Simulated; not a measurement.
## YZnNi in the AlB2 type: electron–phonon coupling and resistivity

How good a conductor is YZnNi in the AlB2 type when only phonons scatter, and how much computing does the answer need?

Calculated with an electronic-structure code; DFT PBEsol, scalar-relativistic, plane waves, PAW; PAW set soft_1.

The structure was built from a prototype and need not be the compound's stable phase.

## (1) Starting point

It takes space group P-6m2 (No. 187, hexagonal). Conventional cell: a = 4.021 Å, b = 4.021 Å, c = 4.222 Å, α = 90.00°, β = 90.00°, γ = 120.00°. Y has 6 Ni at 3.14 Å and 6 Zn at 3.14 Å nearest. Nearest to Zn lie 3 Ni at 2.32 Å and 6 Y at 3.14 Å. Nearest to Ni lie 3 Zn at 2.32 Å and 6 Y at 3.14 Å. Farther neighbours are not listed.

Coordinates:

```
Y Zn Ni
1.0
     4.02078    0.00000    0.00000
    -2.01039    3.48210    0.00000
     0.00000    0.00000    4.22182
Y Zn Ni
1 1 1
Direct
  0.00000 0.00000 0.00000
  0.33333 0.66667 0.50000
  0.66667 0.33333 0.50000
```

## (2) Quick single point

A single point on a coarse mesh shows the starting pressure, whether the crystal is a metal and what a step costs.

The input, input.yaml:

```yaml
crystal:
  lattice:
    - [4.02078, 0.0, 0.0]
    - [-2.01039, 3.4821, 0.0]
    - [0.0, 0.0, 4.22182]
  atoms:
    - { symbol: "Y", position: [0.0, 0.0, 0.0] }
    - { symbol: Zn, position: [0.33333333, 0.66666667, 0.5] }
    - { symbol: Ni, position: [0.66666667, 0.33333333, 0.5] }
kpoints:
  mp_grid: { grid: [6, 6, 4] }
hamiltonian:
  xc: pbesol
  pseudopotentials: { kind: paw, paw: { folder: soft_1 }, xc_functional: pbe }
scf:
  occupations: { method: gaussian, width: 0.1 }
output:
  forces: true
  stress: true
  eigenvalues: true
```

Started as:

```bash
> dft run input.yaml --threads 4 --pin off --max-ram 12288MiB --backend cpu --events-out ev --progress --plain --runs-dir out
```

Numbers of over 12 decimals in the logs are rounded to 6 here.

The log of the run:

```text
[the first part of the log is left out]
Entropy (-TS):   -0.018428 eV (-6.143 meV/atom)
Fermi energy:    11.006114 eV
--- Per-component energies (eV) ---
  E_band       = -456.761314
  E_kinetic    = 804.279588
  E_local      = -6656.676944  (includes V_loc(G=0)·N_el)
  E_nonlocal   = 729.972449
  E_hartree    = 3061.947342
  E_xc         = -366.818312
  E_vxc        = -401.100735  (∫ρ·V_xc dr)
  E_paw        = -6245.712330  (= ΣΔE_a)
  E_vpaw       = -1057.144410  (= ΣTr[D̂ρ^β])
  E_aug_tail   = 0.000663  (compensation charges beyond the density's cutoff)
  E_ewald      = -4209.943439
  E_core_change = 1.143418  (= ΣΔE_core)
  E_smearing   = -0.018428  (= −TS)
  E_closure    = 0.000000  (closes the sum)
  Σ components = -12881.825994   (vs F -12881.825994, Δ=0.00e0)
--- Forces (eV/Å), atoms counted from 1 ---
  atom   1  Y      0.00000000    -0.00000000    -0.00000000
  atom   2  Zn     0.00000000    -0.00000000    -0.00000000
  atom   3  Ni     0.00000000    -0.00000000    -0.00000000
  max |Σ_I F_I| component: 2.41e-16 eV/Å
--- Stress (GPa, compression-positive) ---
       -1.374461       0.000000       0.000000
        0.000000      -1.374461       0.000000
        0.000000       0.000000     -10.537402
  P = ⅓ Tr σ = -4.4288 GPa (-44.288 kbar)
--- Band table (eV; the first three rows and the last of 21) ---
  k-point 0: bands = ["-91.5059", "-52.0943", "-52.0943", "-51.9986", "-31.7782", "-11.7208", "-11.7142", "-11.7142", "3.3890", "3.9877", "3.9877", "4.0332", "4.0536", "4.0536", "8.9019", "8.9379", "8.9379", "9.5690", "9.5690", "11.8212", "12.0246", "12.0246", "12.4090", "14.3940", "14.3940"]
  k-point 1: bands = ["-91.5059", "-52.0942", "-52.0942", "-51.9987", "-31.7768", "-11.7599", "-11.7115", "-11.7115", "3.6617", "3.9741", "3.9741", "4.0442", "4.0442", "4.3740", "8.5430", "8.8575", "8.8575", "9.5243", "9.5243", "10.2568", "12.5068", "12.5068", "13.3821", "13.9721", "13.9721"]
  k-point 2: bands = ["-91.5059", "-52.0942", "-52.0942", "-51.9987", "-31.7753", "-11.7985", "-11.7089", "-11.7089", "3.7930", "3.9662", "3.9662", "4.0285", "4.0285", "5.2538", "7.3105", "8.8110", "8.8110", "9.4432", "9.4432", "9.8607", "13.2426", "13.2426", "13.6280", "13.6280", "14.2098"]
  k-point 20: bands = ["-91.5058", "-52.0950", "-52.0944", "-51.9987", "-31.7646", "-11.8119", "-11.8091", "-11.7624", "3.8961", "3.9546", "3.9642", "4.0328", "4.0659", "6.6983", "8.1256", "8.8956", "9.4312", "9.6182", "9.7696", "9.8514", "10.7097", "10.9960", "11.0396", "14.8200", "15.6385"]
```

It took 2.9 s on 4 threads of Intel Xeon Platinum 8375C at 2.90GHz (Ice Lake), shared host; peak memory 0.59 GiB; 5.2 s of CPU time.

This run has no spin polarisation, although Ni can carry a moment.

This step gave:

```yaml
pressure: -4.429 GPa
volume_per_atom: 19.70 Å³/atom
metallic_on_mesh: yes
gap_on_the_k_mesh: 0 eV
```

The start is at -4.4 GPa on this mesh and has no gap.

## (3) Relaxation

The structure is brought to rest under this functional.

input.yaml, as its differences from that of step 2:

```diff
@@ -10,3 +10,3 @@
 kpoints:
-  mp_grid: { grid: [6, 6, 4] }
+  mp_grid: { grid: [9, 9, 8] }
 hamiltonian:
@@ -20 +20,6 @@
   eigenvalues: true
+relax:
+  adjacent_minimum: "off"
+  f_tol: 0.005
+  max_steps: 80
+  cell: { stress_tol: 0.05 }
```

The log of the run:

```text
[...]
Crystal: 3 atoms, lattice volume = 59.109 Å³
Basis set: ecut = 420 eV, 1167 PW (Γ), exchange–correlation on 54×54×60 points (8 copies of the dense FFT grid, shifted against one another)
Bands: 25, of which v1, the nominal top of the filled ones, is band 21 counted from 1 (20 counted from 0)
Symmetry: 12 space group operations
[...]
k-points: 60 of 648 (time reversal used)
[...]
SCF iter   1: F=—  HF=-12882.338167 eV  |F-HF|=—  |Δ(HF+E_count)|=         —  Δρ=6.13e-2  dr2=1.92e0  ethr=3.10e-3  ⟨swp⟩=5.1  Hψ=6246  notcnv=0
[...]
SCF iter  10: F=-12881.833886 eV  HF=-12881.833886 eV  |F-HF|=1.42e-8  |Δ(HF+E_count)|=   1.54e-7  Δρ=6.10e-6  dr2=2.41e-8  ethr=2.44e-10  ⟨swp⟩=5.0  Hψ=6454  notcnv=0
SCF 1 converged in 10 iterations: F = -12881.833886 eV  dr2 = 2.41e-8
[...]
relax step   1: F+E_penalty+E_count = -12881.83388570 eV  Δ(F+E_penalty+E_count) = +0.000e0 eV  max|allowed force component| = 9.637e-17 eV/Å  Δτ_max = 0.0000 Å  P = -4.409 GPa  Ω = 59.109 Å³  (10 SCF iters, dr2 threshold 1.00e-7 eV, accepted)
Crystal: 3 atoms, lattice volume = 56.135 Å³
Basis set: ecut = 420 eV, 1093 PW (Γ), exchange–correlation on 54×54×60 points (8 copies of the dense FFT grid, shifted against one another)
[...]
iter 1 solved again at ethr=1.31e-4 eV; its pass at ethr=3.10e-3 eV (dr2=5.39e-2 eV) is discarded
[...]
SCF iter   7: F=-12881.994442 eV  HF=-12881.994442 eV  |F-HF|=3.06e-8  |Δ(HF+E_count)|=   4.56e-7  Δρ=1.83e-5  dr2=1.48e-7  ethr=7.32e-10  ⟨swp⟩=5.2  Hψ=8278  notcnv=0
SCF 2 converged in 7 iterations: F = -12881.994442 eV  dr2 = 1.48e-7
relax step   2: F+E_penalty+E_count = -12881.99444195 eV  Δ(F+E_penalty+E_count) = -1.606e-1 eV  max|allowed force component| = 1.156e-16 eV/Å  Δτ_max = 0.0000 Å  P = -1.289 GPa  Ω = 56.135 Å³  energy of the carried Pulay correction = +6.756e-4 eV  (7 SCF iters, dr2 threshold 3.00e-7 eV, accepted)
Crystal: 3 atoms, lattice volume = 54.106 Å³
Basis set: ecut = 420 eV, 1045 PW (Γ), exchange–correlation on 54×54×60 points (8 copies of the dense FFT grid, shifted against one another)
[...]
SCF iter   9: F=-12882.096014 eV  HF=-12882.096015 eV  |F-HF|=9.73e-8  |Δ(HF+E_count)|=   2.22e-7  Δρ=1.76e-5  dr2=9.43e-8  ethr=7.32e-10  ⟨swp⟩=4.4  Hψ=7544  notcnv=0
SCF 3 converged in 9 iterations: F = -12882.096014 eV  dr2 = 9.43e-8
relax step   3: F+E_penalty+E_count = -12882.09601449 eV  Δ(F+E_penalty+E_count) = -1.016e-1 eV  max|allowed force component| = 4.318e-17 eV/Å  Δτ_max = 0.0000 Å  P = +0.854 GPa  Ω = 54.106 Å³  energy of the carried Pulay correction = +1.149e-3 eV  (9 SCF iters, dr2 threshold 3.00e-7 eV, accepted)
[...]
relax step   4: F+E_penalty+E_count = -12882.14556703 eV  Δ(F+E_penalty+E_count) = -4.955e-2 eV  max|allowed force component| = 1.912e-16 eV/Å  Δτ_max = 0.0000 Å  P = +0.430 GPa  Ω = 53.455 Å³  energy of the carried Pulay correction = +1.284e-3 eV  (7 SCF iters, dr2 threshold 3.00e-7 eV, accepted)
[...]
relax step   5: F+E_penalty+E_count = -12882.14634193 eV  Δ(F+E_penalty+E_count) = -7.749e-4 eV  max|allowed force component| = 3.392e-17 eV/Å  Δτ_max = 0.0000 Å  P = -0.070 GPa  Ω = 53.630 Å³  energy of the carried Pulay correction = +1.237e-3 eV  (6 SCF iters, dr2 threshold 3.00e-7 eV, accepted)
[...]
relax step   6: F+E_penalty+E_count = -12882.14637571 eV  Δ(F+E_penalty+E_count) = -3.378e-5 eV  max|allowed force component| = 5.551e-17 eV/Å  Δτ_max = 0.0000 Å  P = +0.019 GPa  Ω = 53.561 Å³  energy of the carried Pulay correction = +1.254e-3 eV  (6 SCF iters, dr2 threshold 2.25e-8 eV, accepted)
Basis set: ecut = 420 eV, 1025 PW (Γ), exchange–correlation on 60×60×48 points (8 copies of the dense FFT grid, shifted against one another)
[...]
SCF iter   9: F=-12882.145375 eV  HF=-12882.145375 eV  |F-HF|=7.28e-12  |Δ(HF+E_count)|=  1.82e-12  Δρ=1.18e-7  dr2=6.21e-12  ethr=1.00e-12  ⟨swp⟩=5.0  Hψ=6684  notcnv=0
SCF 7 converged in 9 iterations: F = -12882.145375 eV  dr2 = 6.21e-12
relax step   7: F+E_penalty+E_count = -12882.14537546 eV  Δ(F+E_penalty+E_count) = +1.000e-3 eV  max|allowed force component| = 5.782e-17 eV/Å  Δτ_max = 0.0000 Å  P = +0.016 GPa  Ω = 53.561 Å³  stress off target by 2.04e-2 GPa  SCF on the basis re-selected at this cell (its energy is not comparable with the rows above)  (9 SCF iters)
basis re-selected at this cell: Δ(F+E_penalty+E_count) = +1.000e-3 eV, ΔP = -0.003 GPa vs the last step (what re-selecting the basis moved, of the pressure what is left beyond the Pulay correction that the steps carried, after the strain that the cell walked since its last selection, with what the two solves' SCF thresholds leave and, on support functions, any second-order correction that the steps lacked; it is no measure of the basis error at this ecutwfc). The dense FFT grid was sized anew with the basis: this SCF ran on 30×30×24 points, the steps before it on 27×27×30, so part of this shift can come from that change (see relax.cell in the input reference). [rest of the remark cut]
SCF converged after 9 iterations
Free energy (F): -12882.145375 eV
[...]
Internal energy: -12882.136554 eV  (E = F + TS)
E sigma→0 (E₀):  -12882.140965 eV
Entropy (-TS):   -0.008822 eV (-2.941 meV/atom)
Fermi energy:    12.385210 eV
[...]
--- Stress (GPa, compression-positive) ---
        0.020412       0.000000       0.000000
        0.000000       0.020412       0.000000
        0.000000       0.000000       0.007967
  P = ⅓ Tr σ = 0.0163 GPa (0.163 kbar)
--- Band table (eV; the first three rows and the last of 60) ---
  k-point 0: bands = [... 17 lower, 10.9022, 10.9022, 12.7538, 12.7538, 13.2718, 16.2910, 16.4644, 16.4644]
  k-point 1: bands = [... 17 lower, 10.8694, 10.8694, 12.9740, 12.9740, 13.1853, 15.7517, 15.9845, 15.9845]
  k-point 2: bands = [... 17 lower, 10.7586, 10.7586, 12.3971, 13.5839, 13.5839, 15.2988, 15.2988, 15.8754]
  k-point 59: bands = [... 17 lower, 10.9452, 10.9536, 11.4091, 12.2431, 12.4547, 12.5628, 16.5564, 18.0888]
--- Relaxed structure (6 steps of the walk, 6 accepted, 1 SCFs on fresh bases) ---
  F+E_penalty+E_count = -12882.14537546 eV   max|allowed force component| = 5.782e-17 eV/Å   (the final SCF, on the basis selected at the relaxed cell)
  cell:  # Å, volume = 53.5606 Å³
    - [4.155619, 0, 0]
    - [-2.077810, 3.598872, -7.61428944037271e-18]
    - [0, -9.2318343577314e-18, 3.581322]
  atoms:
    - { symbol: Y, position: [0, 0, 0] }
    - { symbol: Zn, position: [0.333333, 0.666667, 0.5] }
    - { symbol: Ni, position: [0.666667, 0.333333, 0.5] }
```

Wall time 29 s (4 threads); peak memory 0.68 GiB.

Step by step:

| step | energy less that of the first step (eV) | largest force component (eV/Å) | pressure (GPa) | volume (Å³) |
| --- | --- | --- | --- | --- |
| 1 | 0.0000 | 0.0000 | -4.41 | 59.11 |
| 2 | -0.1606 | 0.0000 | -1.29 | 56.14 |
| 3 | -0.2621 | 0.0000 | 0.85 | 54.11 |
| 4 | -0.3117 | 0.0000 | 0.43 | 53.45 |
| 5 | -0.3125 | 0.0000 | -0.07 | 53.63 |
| 6 | -0.3125 | 0.0000 | 0.02 | 53.56 |
| 7* | -0.3115 | 0.0000 | 0.02 | 53.56 |

Relaxation steps marked * repeat the geometry before them on a plane-wave basis chosen anew for their cell, so energy and pressure can jump there.

Forces are held to the 12 operations that the run works with; a distortion that breaks them can't arise in this run.

```csv
cell as run,before,after,change
a (Å),4.021,4.156,+3.4 %
b (Å),4.021,4.156,+3.4 %
c (Å),4.222,3.581,-15.2 %
volume (Å³/atom),19.70,17.85,-9.4 %
```

Final coordinates:

```xyz
3
Lattice="4.1556 0.0000 0.0000 -2.0778 3.5989 0.0000 0.0000 0.0000 3.5813" Properties=species:S:1:pos:R:3 pbc="T T T"
Y     0.0000    0.0000    0.0000
Zn    0.0000    2.3992    1.7907
Ni    2.0778    1.1996    1.7907
```

Numbers from this step:

| Item | Value |
| --- | --- |
| pressure | 0.01626 GPa |
| volume per atom | 17.85 Å³/atom |

The largest force is now zero by symmetry and the largest stress component 0.020 GPa.

## (4) Relaxation

The cell moved far, so the relaxation is started again from the new cell to confirm it.

input.yaml, the sections that differ from step 3:

```yaml
crystal:
  lattice:
    - [4.1556191792, 0.0, 0.0]
    - [-2.0778095896, 3.5988717776, 0.0]
    - [0.0, 0.0, 3.5813224883]
  atoms:
    - { symbol: "Y", position: [0.0, 0.0, 0.0] }
    - { symbol: Zn, position: [0.3333333333, 0.6666666667, 0.5] }
    - { symbol: Ni, position: [0.6666666667, 0.3333333333, 0.5] }
# kpoints, hamiltonian, scf, output, relax: as in step 3
```

The log of the run:

```text
[the first part of the log is left out]
  E_paw        = -6245.286961  (= ΣΔE_a)
  E_vpaw       = -1056.356181  (= ΣTr[D̂ρ^β])
  E_aug_tail   = 0.000655  (compensation charges beyond the density's cutoff)
  E_ewald      = -4465.084796
  E_core_change = 1.143418  (= ΣΔE_core)
  E_smearing   = -0.008822  (= −TS)
  E_closure    = -0.000000  (closes the sum)
  Σ components = -12882.145375   (vs F -12882.145375, Δ=0.00e0)
[...]
--- Stress (GPa, compression-positive) ---
        0.020405       0.000000       0.000000
        0.000000       0.020405       0.000000
        0.000000       0.000000       0.007954
  P = ⅓ Tr σ = 0.0163 GPa (0.163 kbar)
--- Band table (eV; the first three rows and the last of 60) ---
[...]
--- Relaxed structure (1 steps of the walk, 1 accepted, 1 SCFs on fresh bases) ---
[...]
cell:  # Å, volume = 53.5606 Å³
    - [4.155619, 0.0, 0.0]
    - [-2.077810, 3.598872, 0.0]
    - [0.0, 0.0, 3.5813224883]
  atoms:
    - { symbol: Y, position: [0.0, 0.0, 0.0] }
    - { symbol: Zn, position: [0.333333, 0.666667, 0.500000] }
    - { symbol: Ni, position: [0.666667, 0.333333, 0.500000] }
```

Run time: 4.4 s. Hardware: 4 threads; peak memory 0.67 GiB.

Little changed from the start: no atom moved by 0.005 Å and no cell edge by 0.1 %.

Numbers from this step:

```
pressure : 0.01625 GPa
```

The largest force is now zero by symmetry and the largest stress component 0.020 GPa.

## (5) Relaxing tightly for phonons

No force is left; the cell is relaxed once more with another smearing and tight thresholds.

input.yaml, as its differences from that of step 4:

```diff
@@ -15,3 +15,3 @@
 scf:
-  occupations: { method: gaussian, width: 0.1 }
+  occupations: { method: methfessel_paxton, width: 0.2 }
 output:
@@ -22,4 +22,4 @@
   adjacent_minimum: "off"
-  f_tol: 0.005
-  max_steps: 80
-  cell: { stress_tol: 0.05 }
+  f_tol: 0.001
+  max_steps: 60
+  cell: { stress_tol: 0.01 }
```

The log of the run:

```text
[the first part of the log is left out]
  E_paw        = -6245.272238  (= ΣΔE_a)
  E_vpaw       = -1056.327444  (= ΣTr[D̂ρ^β])
  E_aug_tail   = 0.000653  (compensation charges beyond the density's cutoff)
  E_ewald      = -4466.625126
  E_core_change = 1.143418  (= ΣΔE_core)
  E_smearing   = 0.004150  (= −TS)
  E_closure    = -0.000000  (closes the sum)
  Σ components = -12882.139455   (vs F -12882.139455, Δ=0.00e0)
[...]
--- Stress (GPa, compression-positive) ---
       -0.000226       0.000000       0.000000
        0.000000      -0.000226       0.000000
        0.000000       0.000000      -0.000166
  P = ⅓ Tr σ = -0.0002 GPa (-0.002 kbar)
--- Band table (eV; the first three rows and the last of 60) ---
[...]
--- Relaxed structure (4 steps of the walk, 4 accepted, 1 SCFs on fresh bases) ---
[...]
cell:  # Å, volume = 53.5365 Å³
    - [4.157580, 2.17655549915967e-19, 0]
    - [-2.078790, 3.600570, 0]
    - [0, 0, 3.576333]
  atoms:
    - { symbol: Y, position: [0, 0, 0] }
    - { symbol: Zn, position: [0.333333, 0.666667, 0.5] }
    - { symbol: Ni, position: [0.666667, 0.333333, 0.5] }
```

Run time: 13 s. Hardware: 4 threads; peak memory 0.67 GiB; 50 s of CPU time.

Step by step:

```
step  energy less that of the first step (eV)  largest force component (eV/Å)  pressure (GPa)  volume (Å³)
   1                                   0.0000                          0.0000           -0.01        53.56
   2                                   0.0000                          0.0000            0.03        53.53
   3                                   0.0000                          0.0000           -0.03        53.55
   4                                   0.0000                          0.0000            0.00        53.54
   5                                   0.0000                          0.0000            0.00        53.54
```

The log counts 1 steps on a newly chosen plane-wave basis, not all of them marked here; energy and pressure can jump at such steps.

```csv
"conventional cell, symmetrised",before,after,change
a (Å),4.156,4.158,+0.0 %
b (Å),4.156,4.158,+0.0 %
c (Å),3.581,3.576,-0.1 %
volume (Å³/atom),17.85,17.85,-0.0 %
```

The relaxed structure:

```xyz
3
Lattice="4.1576 0.0000 0.0000 -2.0788 3.6006 0.0000 0.0000 0.0000 3.5763" Properties=species:S:1:pos:R:3 pbc="T T T"
Y     0.0000    0.0000    0.0000
Zn    0.0000    2.4004    1.7882
Ni    2.0788    1.2002    1.7882
```

Numbers from this step:

* pressure: -2.06e-4 GPa

The largest force is now zero by symmetry and the largest stress component 2.3e-4 GPa, small enough for phonons.

[end of part 1 of 4]

[Logs are printed without paths, hosts, clocks, repeated set-up lines and the standing remarks that a program may print on its own settings, such as how far it seeks lower states.]

[Hosts, paths, dates, database ids (printed as entryN), source tags and the programs' standing remarks are cut or masked in the printed files.]
